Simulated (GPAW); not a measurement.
## Dielectric function and optical constants of MoSe2

Wanted: where MoSe2 starts to absorb, how strongly, and its refractive index. The cell comes from an older database entry, whose edges can differ from later determinations, mostly by under a per cent.

Main program and level: GPAW 26.7.0; DFT, PBE, plane-wave PAW (GPAW data sets), scalar-relativistic, RPA, optical limit.

The database entry behind the starting cell has ideal inner coordinates that were not refined, so it need not match the best structure at ambient conditions.

**1. Starting point**

Symmetry: P6_3/mmc, No. 194, hexagonal system. The conventional cell has a = 3.288 Å, b = 3.288 Å, c = 12.900 Å, α = 90.00°, β = 90.00°, γ = 120.00°. Nearest to Mo lie 6 Se at 2.49 Å. Nearest to Se lie 3 Mo at 2.49 Å. Farther neighbours and most contacts between anions are not listed.

**2. Ground state**

The self-consistent density comes first; it also tells whether there is a gap, which decides the occupations and the need for a Drude term.

This step: DFT, PBE, plane-wave PAW (GPAW data sets), scalar-relativistic, ground state (GPAW 26.7.0).

gs.py

```python
from ase import Atoms
from ase.dft.bandgap import bandgap
from gpaw import GPAW, PW, FermiDirac

atoms = Atoms(['Mo', 'Mo', 'Se', 'Se', 'Se', 'Se'],
              cell=[[3.287999999975, 0.000000000000, 0.000000000000],
                    [-1.643999999988, 2.847491527622, 0.000000000000],
                    [0.000000000000, 0.000000000000, 12.900000000000]],
              scaled_positions=[[0.666666666667, 0.333333333333, 0.750000000000],
                                [0.333333333333, 0.666666666667, 0.250000000000],
                                [0.666666666667, 0.333333333333, 0.375000000000],
                                [0.333333333333, 0.666666666667, 0.875000000000],
                                [0.666666666667, 0.333333333333, 0.125000000000],
                                [0.333333333333, 0.666666666667, 0.625000000000]],
              pbc=[True, True, True])
atoms.calc = GPAW(mode=PW(400), xc='PBE', kpts={'size': (9, 9, 2), 'gamma': True},
                  occupations=FermiDirac(0.05), maxiter=150, txt='gs.txt')
print('energy (eV)', atoms.get_potential_energy())
print('Fermi level (eV)', atoms.calc.get_fermi_level())
print('valence electrons', atoms.calc.get_number_of_electrons())
print('gap (eV)', bandgap(atoms.calc, output=None)[0])
print('direct gap (eV)', bandgap(atoms.calc, direct=True, output=None)[0])
atoms.calc.write('gs.gpw')
```

Command:

```sh
OMP_NUM_THREADS=1 python gs.py
```

Numbers of over 12 decimals in the logs are rounded to 6 here.

What it wrote:

```text
__  _  _
 | _ |_)|_||  |
 |__||  | ||/\| - 26.7.0

Versions:
  Python: 3.12.14
  ASE:    3.29.0
  Numpy:  2.5.5
  Scipy:  1.18.1
  Libxc:  7.0.0

Input parameters:
  mode=PW(ecut=400.0),
  kpts=MonkhorstPack(size=(9, 9, 2), gamma=True),
  maxiter=150,
  occupations=Occupations(name='fermi-dirac', width=0.05, fixmagmom=False),
  xc=XC(name='PBE')

Diagonalizing LCAO Hamiltonian
Converting LCAO to pw mode

        Se

           Mo

        Se

           Se

        Mo

           Se

Atoms  # Å, Bohr magnetons
|   | symbol |         x |        y |         z |    initial magnetic moments |
| 0 |     Mo |  1.644000 | 0.949164 |  9.675000 | ( 0.0000,  0.0000,  0.0000) |
| 1 |     Mo | -0.000000 | 1.898328 |  3.225000 | ( 0.0000,  0.0000,  0.0000) |
| 2 |     Se |  1.644000 | 0.949164 |  4.837500 | ( 0.0000,  0.0000,  0.0000) |
| 3 |     Se | -0.000000 | 1.898328 | 11.287500 | ( 0.0000,  0.0000,  0.0000) |
| 4 |     Se |  1.644000 | 0.949164 |  1.612500 | ( 0.0000,  0.0000,  0.0000) |
| 5 |     Se | -0.000000 | 1.898328 |  8.062500 | ( 0.0000,  0.0000,  0.0000) |

Unit cell  # Å
| periodic |         x |        y |         z |   lengths |     angles |
|      yes |  3.288000 | 0.000000 |  0.000000 |  3.288000 |  90.000000 |
|      yes | -1.644000 | 2.847492 |  0.000000 |  3.288000 |  90.000000 |
|      yes |  0.000000 | 0.000000 | 12.900000 | 12.900000 | 120.000000 |

Number of symmetries: 12
Symmetry operations  # r_c * U_cc + t_c -> r_c
|    | kind |            matrix            |
|  0 |  σ   |  1, 1, 0,  0,-1, 0,  0, 0, 1 |
|  1 |  S6  |  1, 1, 0, -1, 0, 0,  0, 0,-1 |
|  2 |  E   |  1, 0, 0,  0, 1, 0,  0, 0, 1 |
|  3 |  C2  |  1, 0, 0, -1,-1, 0,  0, 0,-1 |
|  4 |  C2  |  0, 1, 0,  1, 0, 0,  0, 0,-1 |
|  5 |  C3  |  0, 1, 0, -1,-1, 0,  0, 0, 1 |
|  6 |  S6  |  0,-1, 0,  1, 1, 0,  0, 0,-1 |
|  7 |  σ   |  0,-1, 0, -1, 0, 0,  0, 0, 1 |
|  8 |  σ   | -1, 0, 0,  1, 1, 0,  0, 0, 1 |
|  9 |  i   | -1, 0, 0,  0,-1, 0,  0, 0,-1 |
| 10 |  C3  | -1,-1, 0,  1, 0, 0,  0, 0, 1 |
| 11 |  C2  | -1,-1, 0,  0, 1, 0,  0, 0,-1 |

BZ-sampling:
  Number of BZ points: 162
  Number of IBZ points: 24

  Monkhorst-Pack size: [9, 9, 2]
  Monkhorst-Pack shift: [0.0, 0.0, 0.25]

K-points  # in reciprocal-cell coordinates
|     |                                coordinates |     weight |
|   0 | (  0.00000000,   0.00000000,   0.00000000) | 0.00617284 |
|   1 | (  0.00000000,   0.00000000,   0.50000000) | 0.00617284 |
|   2 | (  0.11111111,   0.00000000,   0.00000000) | 0.03703704 |
|   3 | (  0.11111111,   0.00000000,   0.50000000) | 0.03703704 |
|   4 | (  0.22222222,  -0.11111111,   0.00000000) | 0.03703704 |
|   5 | (  0.22222222,  -0.11111111,   0.50000000) | 0.03703704 |
|   6 | (  0.22222222,   0.00000000,   0.00000000) | 0.03703704 |
|   7 | (  0.22222222,   0.00000000,   0.50000000) | 0.03703704 |
|   8 | (  0.33333333,  -0.11111111,   0.00000000) | 0.07407407 |
|   9 | (  0.33333333,  -0.11111111,   0.50000000) | 0.07407407 |
| ... |                                            |            |
|  23 | (  0.44444444,   0.44444444,   0.50000000) | 0.03703704 |

Plane wave coefficients: 2251
Cutoff: 400.0 eV

Spin-components: 1 (collinear spins)
Bands:           36
Projectors:      32
Spin-degeneracy: 2
Datatype:        complex128

Parallelization:
  kpt:    1
  domain: 1
  band:   1

Density:
  Valence electrons: 52.0
  Components: 1
  Grid points: [16 16 60]
  Charge: 0.0  # |e|

Potential:
  Grid points: [16 16 60]

species:
  Mo:
    name:    Molybdenum
    id:
    Z:       42.0
    valence: 14
    core:    28
    charge:  0.0  # [|e|]
    compensation charges:
      type: gauss
      rc: 0.38  # [Å]
      lmax: 2
    cutoffs:
      filter: 2.16  # [Å]
      core: 1.42  # [Å]
    projectors
    | kind |    occ | energy [eV] | rcut [Å] |
    |   4s |  2.000 |     -64.307 |    1.238 |
    |   5s |  1.000 |      -4.084 |    1.238 |
    |   4p |  6.000 |     -38.491 |    1.296 |
    |   5p |  0.000 |      -1.044 |    1.296 |
    |   4d |  5.000 |      -3.754 |    1.296 |
    |    d |        |      23.458 |    1.296 |

    Using partial waves for Mo as LCAO basis

  Se:
    name:    Selenium
    id:
    Z:       34.0
    valence: 6
    core:    28
    charge:  0.0  # [|e|]
    compensation charges:
      type: gauss
      rc: 0.27  # [Å]
      lmax: 2
    cutoffs:
      filter: 1.77  # [Å]
      core: 2.67  # [Å]
    projectors
    | kind |    occ | energy [eV] | rcut [Å] |
    |   4s |  2.000 |     -17.277 |    0.847 |
    |   4p |  4.000 |      -6.512 |    1.005 |
    |    s |        |       9.935 |    0.847 |
    |    p |        |      20.699 |    1.005 |
    |    d |        |       0.000 |    0.847 |

    Using partial waves for Se as LCAO basis

Reference energy: -484682.273785  # eV

eigensolver:
  PPCG
  Converge bands: occupied
  niter=2

density mixing:
  MSR1-Mixer
  Pratt-step length: 0.05
  Maximum mixing coefficient: 0.75
  Old densities: 10
  SVD Regularization: 0.005
  Good broyden scale: 1.0
  Trust region scale: 1.0
  Backstep threshold: 4.0
  History deletion threshold: 6.0
  Fourier metric: weight=20.0, sigma=0.015

occupation numbers:
  Fermi-Dirac:
    width: 0.0500  # eV

poisson solver:
  ecut: 3200.0  # eV

xc functional:
  name: PBE with 2 nearest neighbor stencil

convergence criteria:
- Maximum [total energy] change in last 3 cyles: 0.0005 eV / valence electron
- Maximum integral of absolute [dens]ity change: 0.0001 electrons / valence electron
- Maximum integral of absolute [eigenst]ate change: 4e-08 eV^2 / valence electron
maximum number of iterations: 150

SCF iterations
|iter     |      energy | eigst |  dens |
|iter:   1||  -42.407953 | +0.26 |       |
|iter:   2||  -41.735057 | -1.52 | -1.04 |
|iter:   3||  -40.389743 | -1.23 | -1.10 |
|iter:   4||  -40.281896 | -1.90 | -1.47 |
|iter:   5||  -40.286021 | -2.81 | -1.86 |
|iter:   6||  -40.278809c| -3.24 | -2.17 |
|iter:   7||  -40.278866c| -5.01 | -3.13 |
|iter:   8||  -40.278875c| -6.00 | -3.59 |
|iter:   9||  -40.278875c| -7.14 | -4.36c|
|iter:  10||  -40.278875c| -7.93c| -5.18c|

Converged in 10 steps
SCF loop duration: 23.505 s (2.351 s/step)
Energy contributions relative to reference atoms: (reference = -484682.273785)

Energy contributions:
  Kinetic:          29.374120
  Coulomb:         -35.392659
  Zero:             -0.860942
  External:          0.000000
  Xc:              -33.399391
  Entropy:          -0.000007
  Spinorbit:         0.000000
  ----------------------------
  Free energy:     -40.278879
  Extrapolated:    -40.278875

dipole moment: (0.000025, 0.000043, 0.000193)  # |e|*Ang

Fermi level: 8.822
Eigenvalues  # (at kpt = [0.000, 0.000, 0.000])
| band index |      eig [eV] | occ [0-2] |
|          0 |       -52.897 |     2.000 |
|        ... |               |           |
|         18 |         5.536 |     2.000 |
|         19 |         6.592 |     2.000 |
|         20 |         6.592 |     2.000 |
|         21 |         6.631 |     2.000 |
|         22 |         6.631 |     2.000 |
|         23 |         7.366 |     2.000 |
|         24 |         7.571 |     2.000 |
|         25 |         8.446 |     1.999 |
|         26 |        10.849 |     0.000 |
|         27 |        10.849 |     0.000 |
|         28 |        10.899 |     0.000 |
|         29 |        10.899 |     0.000 |
|         30 |        11.133 |     0.000 |
|         31 |        11.133 |     0.000 |
|         32 |        11.307 |     0.000 |
|         33 |        11.307 |     0.000 |
|        ... |               |           |
|         35 |        14.036 |     0.000 |

Gap: 0.870 eV
Transition (v -> c):
  (s=0, k=0, n=25, [0.00, 0.00, 0.00]) -> (s=0, k=12, n=26, [0.33, 0.33, 0.00])
Direct/indirect transitions are different
Direct gap: 1.362 eV
Transition at: (s=0, k=12, n=25, [0.33, 0.33, 0.00])

--- standard output ---
energy (eV) -40.278875
Fermi level (eV) 8.822254
valence electrons 52.0
gap (eV) 0.870158
direct gap (eV) 1.362047
```

The job ended after 26 s (1 thread of Arm Neoverse V2, shared host; peak memory 0.19 GiB).

This step gave:

```
energy                 : -40.28 eV
Fermi energy           : 8.822 eV
gap on the k-mesh      : 0.8702 eV
direct gap on the mesh : 1.362 eV
electrons              : 52
```

There is a gap, 0.87 eV on this mesh (points off the mesh can give less), so no carriers' term is needed.

**3. Bands for the response**

At the fixed density, many empty bands are solved on the mesh of the response, since the spectrum sums over them.

This step: DFT, PBE, plane-wave PAW (GPAW data sets), scalar-relativistic, bands at fixed density (GPAW 26.7.0).

nscf.py

```python
from ase.dft.bandgap import bandgap
from gpaw import GPAW, FermiDirac

calc = GPAW('gs.gpw').fixed_density(kpts={'size': (12, 12, 6), 'gamma': True}, nbands=72, convergence={'bands': 66},
                                    occupations=FermiDirac(0.001), txt='nscf.txt')
print('gap (eV)', bandgap(calc, output=None)[0])
print('direct gap (eV)', bandgap(calc, direct=True, output=None)[0])
print('top band over the Fermi level (eV)', min(calc.get_eigenvalues(kpt=k)[65] for k in range(len(calc.get_ibz_k_points()))) - calc.get_fermi_level())
calc.write('full.gpw', mode='all')
```

Command:

```sh
OMP_NUM_THREADS=1 python nscf.py
```

What it wrote:

```text
Diagonalizing LCAO Hamiltonian
Converting LCAO to pw mode
convergence criteria:
- Maximum integral of absolute [eigenst]ate change: 4e-08 eV^2 / valence electron
maximum number of iterations: 150

SCF iterations
|iter     |      energy | eigst |  dens |
|iter:   1||             | +3.01 |       |
|iter:   2||             | +1.89 |       |
|iter:   3||             | +0.98 |       |
|iter:   4||             | +0.20 |       |
|iter:   5||             | -0.29 |       |
|iter:   6||             | -0.71 |       |
|iter:   7||             | -1.07 |       |
|iter:   8||             | -1.41 |       |
|iter:   9||             | -1.71 |       |
|iter:  10||             | -2.01 |       |
|iter:  11||             | -2.29 |       |
|iter:  12||             | -2.60 |       |
|iter:  13||             | -2.88 |       |
|iter:  14||             | -3.20 |       |
|iter:  15||             | -3.49 |       |
|iter:  16||             | -3.85 |       |
|iter:  17||             | -4.17 |       |
|iter:  18||             | -4.56 |       |
|iter:  19||             | -4.87 |       |
|iter:  20||             | -5.22 |       |
|iter:  21||             | -5.57 |       |
|iter:  22||             | -5.93 |       |
|iter:  23||             | -6.28 |       |
|iter:  24||             | -6.67 |       |
|iter:  25||             | -6.96 |       |
|iter:  26||             | -7.29 |       |
|iter:  27||             | -7.53c|       |
SCF steps: 27
  __  _  _
 | _ |_)|_||  |
 |__||  | ||/\| - 26.7.0

Versions:
  Python: 3.12.14
  ASE:    3.29.0
  Numpy:  2.5.5
  Scipy:  1.18.1
  Libxc:  7.0.0

Input parameters:
  mode=PW(ecut=400.0),
  convergence={'bands': 66},
  gpts=array([16, 16, 60]),
  kpts=MonkhorstPack(size=(12, 12, 6), gamma=True),
  maxiter=150,
  nbands=72,
  occupations=Occupations(name='fermi-dirac', width=0.001, fixmagmom=False),
  parallel={},
  xc=XC(name='PBE')

--- standard output ---
gap (eV) 0.870054
direct gap (eV) 1.362047
top band over the Fermi level (eV) 18.010330
```

Wall time 8.4 min (1 thread); peak memory 0.48 GiB.

Numbers from this step:

- gap on the k-mesh: 0.8701 eV

**4. Dielectric function, RPA**

Transitions between filled and empty bands, summed over the zone, give the optical response, so mesh, band count and broadening shape it.

The induced potential is part of this response.

This step: DFT, PBE, plane-wave PAW (GPAW data sets), scalar-relativistic, RPA, optical limit (GPAW 26.7.0).

df.py

```python
from gpaw.response.df import DielectricFunction

df = DielectricFunction('full.gpw', frequencies={'type': 'nonlinear', 'domega0': 0.03, 'omega2': 8},
                        ecut=50,
                        eta=0.1,
                        nbands=66,
                        txt='df.txt')
for direction in ['x', 'z']:
    df.get_dielectric_function(xc='RPA', direction=direction, filename=f'df_{direction}.csv')
```

Command:

```sh
OMP_NUM_THREADS=1 python df.py
```

What it wrote:

```text
Using integrator: PointIntegrator
NonLinearFrequencyDescriptor(from 0.000 to 84.484 eV, 525 points)
Nonperiodic BCs:  [False False False]
Using integrator: PointIntegrator
NonLinearFrequencyDescriptor(from 0.000 to 84.484 eV, 525 points)
Nonperiodic BCs:  [False False False]

Calculating chi0 body with:
    Ground state adapter containing:
    Number of spins: 1
    Number of kpoints: 864
    Number of irreducible kpoints: 100
    Number of completely occupied states: 26
    Number of partially occupied states: 26

    Linear response parametrization:
    q_c: [0.0, 0.0, 0.0]
    Number of frequency points: 525
    Planewave cutoff: 50.0
    Number of bands: 66
    Number of planewaves: 81
    Broadening (eta): 0.1

Integrating chi0 body.

Symmetries of q_c:
    Direct symmetries (Uq -> q): 12
    Indirect symmetries (TUq -> q): 0
In total 12 allowed symmetries.

100 groups of equivalent kpoints. 88.425926% reduction.

Integral kind: spectral function

Calculating chi0 optical extensions with:
    Ground state adapter containing:
    Number of spins: 1
    Number of kpoints: 864
    Number of irreducible kpoints: 100
    Number of completely occupied states: 26
    Number of partially occupied states: 26

    Linear response parametrization:
    Number of frequency points: 525
    Planewave cutoff: 50.0
    Number of bands: 66
    Number of planewaves: 81
    Broadening (eta): 0.1
Integrating chi0 head and wings.

Symmetries of q_c:
    Direct symmetries (Uq -> q): 12
    Indirect symmetries (TUq -> q): 0
In total 12 allowed symmetries.

100 groups of equivalent kpoints. 88.425926% reduction.

Integral kind: spectral function wings
```

It took 51 s on 1 thread; peak memory 0.42 GiB.

Read-outs, printed or worked out from the files:

- electronic dielectric constant ε∞, mean over x, y and z (by symmetry where fewer were run): 12.14
- main peak of Im epsilon, first axis: 2.791 eV

(Part 1 of 2 ends here.)

[Machine, clock and banner lines and Python warnings are left out of the logs.]

[Logs are printed without paths, hosts, clocks, repeated set-up lines and the standing remarks that a program may print on its own settings, such as how far it seeks lower states.]

[Hosts, paths, dates, database ids (printed as entryN), source tags and the programs' standing remarks are cut or masked in the printed files.]
